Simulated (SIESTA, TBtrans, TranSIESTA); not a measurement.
# Green-function transport: Mo chain with one bond drawn out by 1.4 Å, part 2 of 4

Wanted: T(E) and the current-voltage curve of Mo chain with one bond drawn out by 1.4 Å. The current runs along the third cell vector; the first and last atoms are layers of the leads.

SIESTA 5.4.2, TranSIESTA 5.4.2 and TBtrans 5.4.2; PBE, numerical atomic orbitals (DZP), PseudoDojo norm-conserving files converted to PSML; Green functions with half-infinite leads (the session's first sound run).

So far. Step 2 (One principal layer of the lead): SIESTA lists orbital radii in bohr. The longest on the lead's atoms, 7.78 bohr, is 4.12 Å, so two such orbitals overlap up to 8.23 Å; the nearest atoms of layers two apart are 11.25 Å apart. The projectors of the pseudopotentials let the Hamiltonian reach a little farther than the overlap. Step 3 (Self-consistent junction, 0 V, case first run): The open region is not held to a fixed charge; it ends 0.0036 electron over neutrality, which is small.

## 4. Transmission at zero bias, case first run

This step: PBE, numerical atomic orbitals (DZP), PseudoDojo norm-conserving files converted to PSML; open system by non-equilibrium Green functions (TBtrans 5.4.2).

With the Hamiltonian fixed, the transmission follows on an energy grid along the real axis; no further self-consistency is needed.

The input, TBT.fdf:

```
TS.Voltage 0 eV
%block TBT.k
  1 0 0 0.0
  0 1 0 0.0
  0 0 1 0.0
%endblock TBT.k
%block TBT.Contour.line
  from -2.0125 eV to 2.0125 eV
  delta 0.025 eV
  method mid-rule
%endblock TBT.Contour.line
TBT.T.Bulk true
TBT.DOS.Gf true
TBT.T.Eig 3
TBT.Elecs.Eta 0.0001 eV
TBT.DOS.A true
TBT.Current.Orb true
%include DEV.fdf
```

Started as:

```
$ OMP_NUM_THREADS=1 mpirun -n 4 tbtrans TBT.fdf > main.tbt0.out
```

Log:

```text
[set-up: chosen lines alone; mixer, timer, moment and ruler lines and repeats of a warning are left out throughout]
                           *  WELCOME TO TBtrans  *
reinit: Reading from file TBT.fdf
reinit: System Label: DEV
tbt: Number of transport k-points = 1
tbt: Electronic temperature (reference)             =  300.0000 K
tbt: No applied bias
tbt:           >> Electrodes <<
tbt: >> Left
tbt:   Chemical shift                               =    0.000000 eV
tbt:   Electronic temperature                       =  300.000000 K
tbt:   Electrode self-energy imaginary Eta          =  0.1000E-03 eV
tbt: >> Right
tbt:   Chemical shift                               =    0.000000 eV
tbt:   Electronic temperature                       =  300.000000 K
tbt:   Electrode self-energy imaginary Eta          =  0.1000E-03 eV
ts:              >> TBtrans contour <<
 Left principal cell is perfect!
 Right principal cell is perfect!
Region (4): [A]-device
  [ 5 -- 8 ]
  [ 1 -- 4 ]
  [ 5 -- 7 ]
  [ 9 -- 12 ]
  [ 6 -- 8 ]
Region (3): [TRI] device region
tbt: [memory] sum of electrode and sparse: 1.079 MB
tbt: Estimated file size of DEV.TBT.nc: 2.933 MB
[...]
Currents (ensure entire Fermi function window):
Left -> Right, V [V] / I [A]:  0.00000     V /  0.00000     A
Left -> Right, V [V] / P [W]:  0.00000     V /  0.00000     W
```

Run time: 2.8 s. Hardware: 4 MPI ranks of Arm Neoverse V1, shared host; peak memory 0.18 GiB.

Numbers from this step:

| Quantity | Value |
| --- | --- |
| transmission at the Fermi level | 1.170 |
| open channels of the lead | 5.997 |
| conductance | 1.170 G₀ |
| thermopower | -0.4687 μV/K |

One spin. Transmission against energy, zero at the Fermi level:

| energy (eV) | transmission |
| --- | --- |
| -2.000 | 0.221 |
| -1.900 | 0.242 |
| -1.800 | 0.265 |
| -1.700 | 0.296 |
| -1.600 | 0.349 |
| -1.500 | 0.591 |
| -1.400 | 0.702 |
| -1.300 | 0.779 |
| -1.200 | 0.840 |
| -1.100 | 0.891 |
| -1.000 | 0.934 |
| -0.900 | 0.972 |
| -0.800 | 1.00 |
| -0.700 | 1.03 |
| -0.600 | 1.06 |
| -0.500 | 1.09 |
| -0.400 | 1.11 |
| -0.300 | 1.13 |
| -0.200 | 1.15 |
| -0.100 | 1.16 |
| 0.000 | 1.17 |
| 0.100 | 1.18 |
| 0.200 | 1.18 |
| 0.300 | 1.19 |
| 0.400 | 1.19 |
| 0.500 | 1.20 |
| 0.600 | 1.21 |
| 0.700 | 1.21 |
| 0.800 | 1.22 |
| 0.900 | 1.23 |
| 1.000 | 1.24 |
| 1.100 | 1.25 |
| 1.200 | 1.26 |
| 1.300 | 1.27 |
| 1.400 | 1.28 |
| 1.500 | 1.29 |
| 1.600 | 1.30 |
| 1.700 | 1.30 |
| 1.775 | 1.31 |
| 1.800 | 1.31 |
| 1.900 | 1.30 |
| 2.000 | 1.25 |

Mulliken DOS an atom, one spin over height of the atomic layer and energy from the Fermi level.

Ten even steps from '0' (0.22 states/eV) to '9' (2.27 states/eV), each cell a mean:
```
1111
1111
1111
2112
9449
8448
6556
3663
1661
0770
0880
1991
4994
8888
8668
1331
1331
2332
2222
1111
0110
1111
```
Columns: height of the atomic layer (Å) from 10.1 to 18.3 (not evenly spaced); rows upwards: energy from the Fermi level (eV) from -2 to 2.

One spin. Open channels of the lead against energy, zero at the Fermi level:

| energy (eV) | open channels of the lead |
| --- | --- |
| -2.000 | 3.00 |
| -1.900 | 3.00 |
| -1.800 | 3.00 |
| -1.700 | 3.00 |
| -1.600 | 3.00 |
| -1.500 | 4.00 |
| -1.400 | 4.00 |
| -1.300 | 4.00 |
| -1.200 | 4.00 |
| -1.100 | 4.00 |
| -1.000 | 4.00 |
| -0.900 | 4.00 |
| -0.800 | 4.00 |
| -0.700 | 5.99 |
| -0.600 | 6.00 |
| -0.500 | 6.00 |
| -0.400 | 6.00 |
| -0.300 | 6.00 |
| -0.200 | 6.00 |
| -0.100 | 6.00 |
| 0.000 | 6.00 |
| 0.100 | 6.00 |
| 0.200 | 6.00 |
| 0.300 | 6.00 |
| 0.400 | 6.00 |
| 0.500 | 6.00 |
| 0.600 | 6.00 |
| 0.700 | 6.00 |
| 0.800 | 6.00 |
| 0.900 | 6.00 |
| 1.000 | 6.00 |
| 1.100 | 6.00 |
| 1.200 | 6.00 |
| 1.300 | 5.99 |
| 1.400 | 4.00 |
| 1.500 | 4.00 |
| 1.600 | 4.00 |
| 1.700 | 4.00 |
| 1.800 | 4.00 |
| 1.900 | 4.00 |
| 2.000 | 4.00 |

One spin; device region. The density of states, device by energy, zero at the Fermi level; read off at these points:

energy (eV), density of states, device (states/eV) and a bar from the least value:
```
    -2.00       1.95 #
    -1.90       1.91 
    -1.80       1.86 
    -1.70       1.83 
    -1.60       1.83 
    -1.50       2.93 #####
    -1.40       3.25 #######
    -1.32       3.29 #######
    -1.30       3.29 #######
    -1.20       3.22 #######
    -1.10       3.09 ######
    -1.00       2.94 #####
    -0.90       2.79 #####
    -0.80       2.63 ####
    -0.70       6.40 ######################
    -0.60       7.62 ############################
    -0.50       7.98 ##############################
    -0.40       7.73 #############################
    -0.30       7.10 ##########################
    -0.20       6.30 ######################
    -0.10       5.53 ##################
     0.00       4.91 ###############
     0.10       4.49 #############
     0.20       4.28 ############
     0.30       4.23 ############
     0.40       4.32 ############
     0.50       4.52 #############
     0.60       4.80 ###############
     0.70       5.15 ################
     0.80       5.54 ##################
     0.90       5.97 ####################
     1.00       6.39 ######################
     1.10       6.74 ########################
     1.18       6.84 ########################
     1.20       6.81 ########################
     1.30       5.58 ##################
     1.40       2.11 #
     1.50       2.14 ##
     1.60       2.17 ##
     1.70       2.19 ##
     1.80       2.20 ##
     1.90       2.20 ##
     2.00       2.16 ##
```

The eigenchannel transmission by energy, zero at the Fermi level:

| energy (eV) | channel 1 | channel 2 = channel 3 |
| --- | --- | --- |
| -2.000 | 0.200 | 0.0105 |
| -1.800 | 0.238 | 0.0139 |
| -1.600 | 0.313 | 0.0180 |
| -1.400 | 0.652 | 0.0226 |
| -1.200 | 0.774 | 0.0279 |
| -1.000 | 0.854 | 0.0337 |
| -0.800 | 0.908 | 0.0399 |
| -0.600 | 0.943 | 0.0465 |
| -0.400 | 0.964 | 0.0533 |
| -0.200 | 0.976 | 0.0603 |
| 0.000 | 0.983 | 0.0675 |
| 0.200 | 0.988 | 0.0748 |
| 0.400 | 0.991 | 0.0822 |
| 0.600 | 0.993 | 0.0899 |
| 0.800 | 0.995 | 0.0981 |
| 1.000 | 0.997 | 0.107 |
| 1.200 | 0.998 | 0.116 |
| 1.400 | 0.999 | 0.127 |
| 1.600 | 1.000 | 0.137 |
| 1.800 | 1.000 | 0.142 |
| 2.000 | 0.999 | 0.114 |

The conductance is 1.17 G0. The largest eigenchannels at the Fermi level pass 0.98, 0.067 and 0.067. By hand: With G0 = 2e²/h = 77.48 µS, G = 1.17 × 77.48 µS = 90.6 µS, a resistance of 11.0 kΩ. Mott's formula S = −(π²k²T/3e) d ln T/dE has the factor 7.33 µV/K × eV at 300 K; T(−0.05 eV) = 1.166 and T(+0.05 eV) = 1.173 give a slope of 0.0627 per eV and S ≈ -0.460 µV/K, against -0.469 from the full integral.

## 5. Self-consistent junction under bias, bias 0.25 V

This step: PBE, numerical atomic orbitals (DZP), PseudoDojo norm-conserving files converted to PSML; open system by non-equilibrium Green functions (TranSIESTA 5.4.2).

The lower lead's level is set to +0.125 eV and the upper one's to -0.125 eV. The run starts from the density of the voltage before, since a large jump in bias often fails to converge.

The input, DEV.fdf:

```
SystemLabel DEV
NumberOfAtoms 12
NumberOfSpecies 1
%block ChemicalSpeciesLabel
  1 42 Mo
%endblock ChemicalSpeciesLabel
LatticeConstant 1.0 Ang
%block LatticeVectors
  9.000000 0.000000 0.000000
  0.000000 9.000000 0.000000
  0.000000 0.000000 28.400000
%endblock LatticeVectors
AtomicCoordinatesFormat Ang
%block AtomicCoordinatesAndAtomicSpecies
  4.500000 4.500000 1.125000 1
  4.500000 4.500000 3.375000 1
  4.500000 4.500000 5.625000 1
  4.500000 4.500000 7.875000 1
  4.500000 4.500000 10.125000 1
  4.500000 4.500000 12.375000 1
  4.500000 4.500000 16.025000 1
  4.500000 4.500000 18.275000 1
  4.500000 4.500000 20.525000 1
  4.500000 4.500000 22.775000 1
  4.500000 4.500000 25.025000 1
  4.500000 4.500000 27.275000 1
%endblock AtomicCoordinatesAndAtomicSpecies
XC.Functional GGA
XC.Authors PBE
PAO.BasisSize DZP
PAO.EnergyShift 0.01 Ry
PAO.SplitNorm 0.15
Mesh.Cutoff 300 Ry
ElectronicTemperature 300 K
Spin non-polarized
MaxSCFIterations 120
SCF.MustConverge true
SCF.DM.Tolerance 0.002
SCF.H.Tolerance 0.03 eV
TS.SCF.DM.Tolerance 0.0001
TS.SCF.H.Tolerance 3.675e-04 Ry
SCF.Mixer.Method Pulay
SCF.Mixer.Weight 0.1
SCF.Mixer.History 4
WriteMullikenPop 1
%block kgrid.MonkhorstPack
  1 0 0 0.0
  0 1 0 0.0
  0 0 6 0.0
%endblock kgrid.MonkhorstPack
%block TS.Elecs
  Left
  Right
%endblock TS.Elecs
%block TS.Elec.Left
  HS ELEC.TSHS
  DM-init bulk
  chemical-potential Left
  semi-inf-direction -A3
  electrode-position 1
  bulk true
  Eta 0.0001 eV
  Out-of-core true
  tbt.Out-of-core false
%endblock TS.Elec.Left
%block TS.Elec.Right
  HS ELEC.TSHS
  DM-init bulk
  chemical-potential Right
  semi-inf-direction +A3
  electrode-position end -1
  bulk true
  Eta 0.0001 eV
  Out-of-core true
  tbt.Out-of-core false
%endblock TS.Elec.Right
%block TS.ChemPots
  Left
  Right
%endblock TS.ChemPots
%block TS.ChemPot.Left
  mu V/2
  contour.eq
    begin
      C-Left
      T-Left
    end
%endblock TS.ChemPot.Left
%block TS.Contour.C-Left
  part circle
  from -80.0 eV + V/2 to -10 kT + V/2
  points 40
  method g-legendre
%endblock TS.Contour.C-Left
%block TS.Contour.T-Left
  part tail
  from prev to inf
  points 10
  method g-fermi
%endblock TS.Contour.T-Left
%block TS.ChemPot.Right
  mu -V/2
  contour.eq
    begin
      C-Right
      T-Right
    end
%endblock TS.ChemPot.Right
%block TS.Contour.C-Right
  part circle
  from -80.0 eV - V/2 to -10 kT - V/2
  points 40
  method g-legendre
%endblock TS.Contour.C-Right
%block TS.Contour.T-Right
  part tail
  from prev to inf
  points 10
  method g-fermi
%endblock TS.Contour.T-Right
TS.Elecs.Neglect.Principal true
TS.Contours.Eq.Pole 2.5 eV
%block TS.Contours.nEq
  neq
%endblock TS.Contours.nEq
%block TS.Contour.nEq.neq
  part line
  from -|V|/2 - 5 kT to |V|/2 + 5 kT
  delta 0.02 eV
  method mid-rule
%endblock TS.Contour.nEq.neq
SaveElectrostaticPotential true
DM.UseSaveDM true
SolutionMethod transiesta
TS.Voltage 0.25 eV
TS.SCF.dQ.Converge false
TS.Contours.nEq.Eta 0.005 eV
```

Started as:

```
$ OMP_NUM_THREADS=1 mpirun -n 4 siesta DEV.fdf > main.scf0.25.out
```

Log:

```text
[set-up: chosen lines alone; mixer, timer, moment and ruler lines and repeats of a warning are left out throughout]
                           *  WELCOME TO SIESTA  *
reinit: Reading from file DEV.fdf
reinit: System Label: DEV
Semicore shell(s) with  8 electrons included in the valence for Mo
# WARNING: This information might be incomplete!
siesta: System type = chain
initatomlists: Number of atoms, orbitals, and projectors:     12   228   216
redata: Spin configuration                          = none
redata: Mesh Cutoff                                 =   300.0000 Ry
redata: Max. number of SCF Iter                     =      120
Total number of electrons:   168.000000
siesta: k-grid: Number of k-points = 4
ts: Voltage                                         =    0.2500 Volts
ts: Electronic temperature                          =  300.000000 K
ts: Solution method                                 =    BTD
ts:           >> Electrodes <<
ts: >> Left
ts:   Semi-infinite direction for electrode         = negative wrt. E3
ts:   Chemical shift                                =    0.125000 eV
ts:   Electronic temperature                        =  300.000000 K
ts:   Bulk H, S in electrode region                 =    T
ts: >> Right
ts:   Semi-infinite direction for electrode         = positive wrt. E3
ts:   Chemical shift                                =   -0.125000 eV
ts:   Electronic temperature                        =  300.000000 K
ts:   Bulk H, S in electrode region                 =    T
ts:            >> Residual contour <<
ts:    Number of poles                              =   16
ts:    Number of poles                              =   16
ts:          >> Equilibrium contour <<
ts:         >> non-Equilibrium contour <<
 Left principal cell is perfect!
 Right principal cell is perfect!
Attempting to read DM, EDM from TSDE file... Succeeded...
                     *  WELCOME TO TRANSIESTA  *
InitMesh: MESH = 96 x 96 x 300 = 2764800
InitMesh: Mesh cutoff (required, used) =   300.000   308.395 Ry
[...]
transiesta: Charge distribution, target =    168.00000
Total charge                  [Q]  :    168.00357
Device                        [D]  :     55.01602
Left                          [E1] :    54.93169
Left                 / device [C1] :     1.02792
Right                         [E2] :    54.93169
Right                / device [C2] :     1.02794
Other                         [O]  :      1.06831
Excess charge                [dQ]  :  3.56991E-03
ts-q:         D        E1        C1        E2        C2         dQ
ts-q:    54.938    54.932     1.090    54.932     0.946 -0.939E-01
[...]
iscf     Eharris(eV)        E_KS(eV)     FreeEng(eV)     dDmax    Ef(eV) dHmax(eV)
ts-scf:    1   -29618.827541   -29623.636036   -29623.636036  0.152303 -3.894209  5.967594
ts-q:    55.211    54.932     0.883    54.932     1.204  0.231E+00
ts-scf:    2   -29557.782203   -29607.636553   -29607.636553  0.558674 -3.894209 20.145347
ts-q:    55.100    54.932     1.046    54.932     1.035  0.113E+00
ts-scf:    3   -29626.554641   -29627.413620   -29627.413620  0.449270 -3.894209  1.199972
ts-q:    55.085    54.932     1.038    54.932     1.023  0.777E-01
ts-scf:    4   -29626.036304   -29626.751064   -29626.751064  0.024180 -3.894209  0.647044
ts-q:    55.137    54.932     1.039    54.932     1.024  0.133E+00
ts-scf:    5   -29627.237717   -29627.002027   -29627.002027  0.008709 -3.894209  0.942935
ts-q:    55.021    54.932     1.032    54.932     1.019  0.405E-02
ts-scf:    6   -29625.511180   -29626.280497   -29626.280497  0.013261 -3.894209  0.177051
ts-q:    55.018    54.932     1.033    54.932     1.019  0.190E-02
ts-scf:    7   -29626.356734   -29626.319859   -29626.319859  0.006244 -3.894209  0.084462
ts-q:    55.017    54.932     1.034    54.932     1.019  0.270E-02
ts-scf:    8   -29626.418075   -29626.369159   -29626.369159  0.002389 -3.894209  0.032174
ts-q:    55.008    54.932     1.034    54.932     1.021 -0.475E-02
ts-scf:    9   -29626.385333   -29626.378274   -29626.378274  0.002907 -3.894209  0.137166
ts-q:    55.018    54.932     1.034    54.932     1.021  0.481E-02
ts-scf:   10   -29626.448209   -29626.412764   -29626.412764  0.002742 -3.894209  0.025287
ts-q:    55.019    54.932     1.034    54.932     1.021  0.532E-02
ts-scf:   11   -29626.360713   -29626.386781   -29626.386781  0.001776 -3.894209  0.052895
ts-q:    55.017    54.932     1.034    54.932     1.021  0.340E-02
[... further lines left out ...]
ts-q:    55.017    54.932     1.034    54.932     1.021  0.324E-02
ts-scf:   20   -29626.381389   -29626.378619   -29626.378619  0.000332 -3.894209  0.010245
ts-q:    55.017    54.932     1.034    54.932     1.021  0.398E-02
ts-scf:   21   -29626.383197   -29626.380849   -29626.380849  0.000282 -3.894209  0.006670
ts-q:    55.017    54.932     1.034    54.932     1.021  0.338E-02
ts-scf:   22   -29626.368657   -29626.374803   -29626.374803  0.000106 -3.894209  0.005292
ts-q:    55.016    54.932     1.034    54.932     1.021  0.259E-02
ts-scf:   23   -29626.365363   -29626.370167   -29626.370167  0.000549 -3.894209  0.018543
ts-q:    55.017    54.932     1.034    54.932     1.021  0.333E-02
ts-scf:   24   -29626.378242   -29626.374137   -29626.374137  0.000501 -3.894209  0.005490
ts-q:    55.017    54.932     1.034    54.932     1.021  0.380E-02
ts-scf:   25   -29626.374070   -29626.374067   -29626.374067  0.000205 -3.894209  0.009044
ts-q:    55.017    54.932     1.034    54.932     1.021  0.338E-02
ts-scf:   26   -29626.362147   -29626.368144   -29626.368144  0.000180 -3.894209  0.007468
ts-q:    55.017    54.932     1.034    54.932     1.021  0.329E-02
ts-scf:   27   -29626.377054   -29626.372605   -29626.372605  0.000247 -3.894209  0.004437
ts-q:    55.017    54.932     1.034    54.932     1.021  0.335E-02
ts-scf:   28   -29626.363853   -29626.368229   -29626.368229  0.000166 -3.894209  0.002560
ts-q:    55.017    54.932     1.034    54.932     1.021  0.342E-02
ts-scf:   29   -29626.365384   -29626.366799   -29626.366799  0.000249 -3.894209  0.006383
ts-q:    55.017    54.932     1.034    54.932     1.021  0.329E-02
ts-scf:   30   -29626.367504   -29626.367164   -29626.367164  0.000198 -3.894209  0.001000
ts-q:    55.017    54.932     1.034    54.932     1.021  0.321E-02
ts-scf:   31   -29626.367647   -29626.367414   -29626.367414  0.000053 -3.894209  0.001856
SCF Convergence by DM+H criterion
max |DM_out - DM_in|         :     0.0000533700
max |H_out - H_in|      (eV) :     0.0018560169
     Q(TS) - Q(dev)          :     0.0032102815
SCF cycle converged after 31 iterations
[...]
siesta: E_KS(eV) =           -22877.0778
[...]
Max    4.883032    constrained
[...]
Max    4.883032    constrained
[...]
transiesta: Charge distribution, target =    168.00000
Total charge                  [Q]  :    168.00321
Device                        [D]  :     55.01661
Left                          [E1] :    54.93169
Left                 / device [C1] :     1.03369
Right                         [E2] :    54.93169
Right                / device [C2] :     1.02122
Other                         [O]  :      1.06831
Excess charge                [dQ]  :  3.21028E-03
[...]
siesta: Final energy (eV):
siesta:  Band Struct. =   -4731.960484
siesta:       Kinetic =    7375.977468
siesta:       Hartree =   17775.253324
siesta:         Edftu =       0.000000
siesta:       Eso     =       0.000000
siesta:    Ext. field =       0.000000
siesta:         Exch. =   -3100.011987
siesta:         Corr. =    -239.771334
siesta:     Bulk bias =       0.000000
siesta:   Exch.-corr. =   -3339.783321
siesta:  Ion-electron =  -44203.317317
siesta:       Ion-ion =    -485.207909
siesta:       Ekinion =       0.000000
siesta: D3 dispersion =       0.000000
siesta:         Total =  -22877.077755
ts:         E-dN  =      -0.105873
ts:     Band Stru =   -1588.576533
ts:       Kinetic =    2461.777242
ts:      Ion-elec =  -46038.406750
ts:         Total =  -29626.367414
siesta:         Fermi =      -3.894209
siesta: Atomic forces (eV/Ang):
siesta:      1    0.000000    0.000000   -0.137094
siesta:      2   -0.000000    0.000000   -0.002502
siesta:      3    0.000000    0.000000    0.271205
siesta:      4   -0.000000    0.000000   -0.867548
siesta:      5    0.000000   -0.000000    4.532598
siesta:      6    0.000000   -0.000000   -3.600199
siesta:      7   -0.000000   -0.000000    3.458228
siesta:      8   -0.000000    0.000000   -4.883032
siesta:      9    0.000000    0.000000    1.341944
siesta:     10   -0.000000   -0.000000   -0.092179
siesta:     11    0.000000    0.000000    0.011510
siesta:     12   -0.000000    0.000000   -0.146360
siesta: ----------------------------------------
siesta:    Tot    0.000000    0.000000   -0.113428
[...]
WARNING: BASIS_ENTHALPY and BASIS_HARRIS_ENTHALPY files are deprecated. They will be removed in future releases.
[...]
Mulliken Atomic Populations:
Atom #   charge [q] valence [e]  Species
     1     0.000001   13.999999  Mo
     2    -0.000008   14.000008  Mo
     3    -0.005063   14.005063  Mo
     4     0.022381   13.977619  Mo
     5    -0.124526   14.124526  Mo
     6     0.095546   13.904454  Mo
     7     0.112505   13.887495  Mo
     8    -0.127593   14.127593  Mo
     9     0.025452   13.974548  Mo
    10    -0.001915   14.001915  Mo
    11     0.000011   13.999989  Mo
    12    -0.000001   14.000001  Mo
--------------------
 Total    -0.003210
[...]
dhscf: Vacuum level (max, mean) =    0.108871   -0.057115 eV
[...]
Job completed
Job completed
```

The job ended after 33 s (4 MPI ranks; peak memory 1.1 GiB).

Numbers from this step:

| Item | Value |
| --- | --- |
| excess charge of the open region | 0.00321 e |

Electrostatic, mean over the points within 1.5 Å of the atoms' projections. Table of potential energy less that at 0 V, bias 0.25 V by z:

| z (Å) | potential energy less that at 0 V, bias 0.25 V (eV) |
| --- | --- |
| 0 | 0.125 |
| 1 | 0.123 |
| 2 | 0.121 |
| 3 | 0.119 |
| 4 | 0.117 |
| 5 | 0.117 |
| 6 | 0.118 |
| 7 | 0.123 |
| 8 | 0.129 |
| 9 | 0.112 |
| 10 | 0.115 |
| 11 | 0.0773 |
| 12 | 0.120 |
| 13 | 0.0923 |
| 14 | 0.00705 |
| 15 | -0.0591 |
| 16 | -0.131 |
| 17 | -0.0838 |
| 18 | -0.108 |
| 19 | -0.112 |
| 20 | -0.128 |
| 21 | -0.127 |
| 22 | -0.122 |
| 23 | -0.119 |
| 24 | -0.118 |
| 25 | -0.119 |
| 26 | -0.121 |
| 27 | -0.123 |
| 28 | -0.125 |

The open region is not held to a fixed charge; it ends 0.0032 electron over neutrality, which is small.

[end of part 2 of 4]

[Logs are printed without paths, hosts, clocks, repeated set-up lines and the standing remarks that a program may print on its own settings, such as how far it seeks lower states.]

[Hosts, paths, dates, database ids (printed as entryN), source tags and the programs' standing remarks are cut or masked in the printed files.]

[The hand estimate by Mott's formula is printed only where it lies within 25 % of the full integral.]
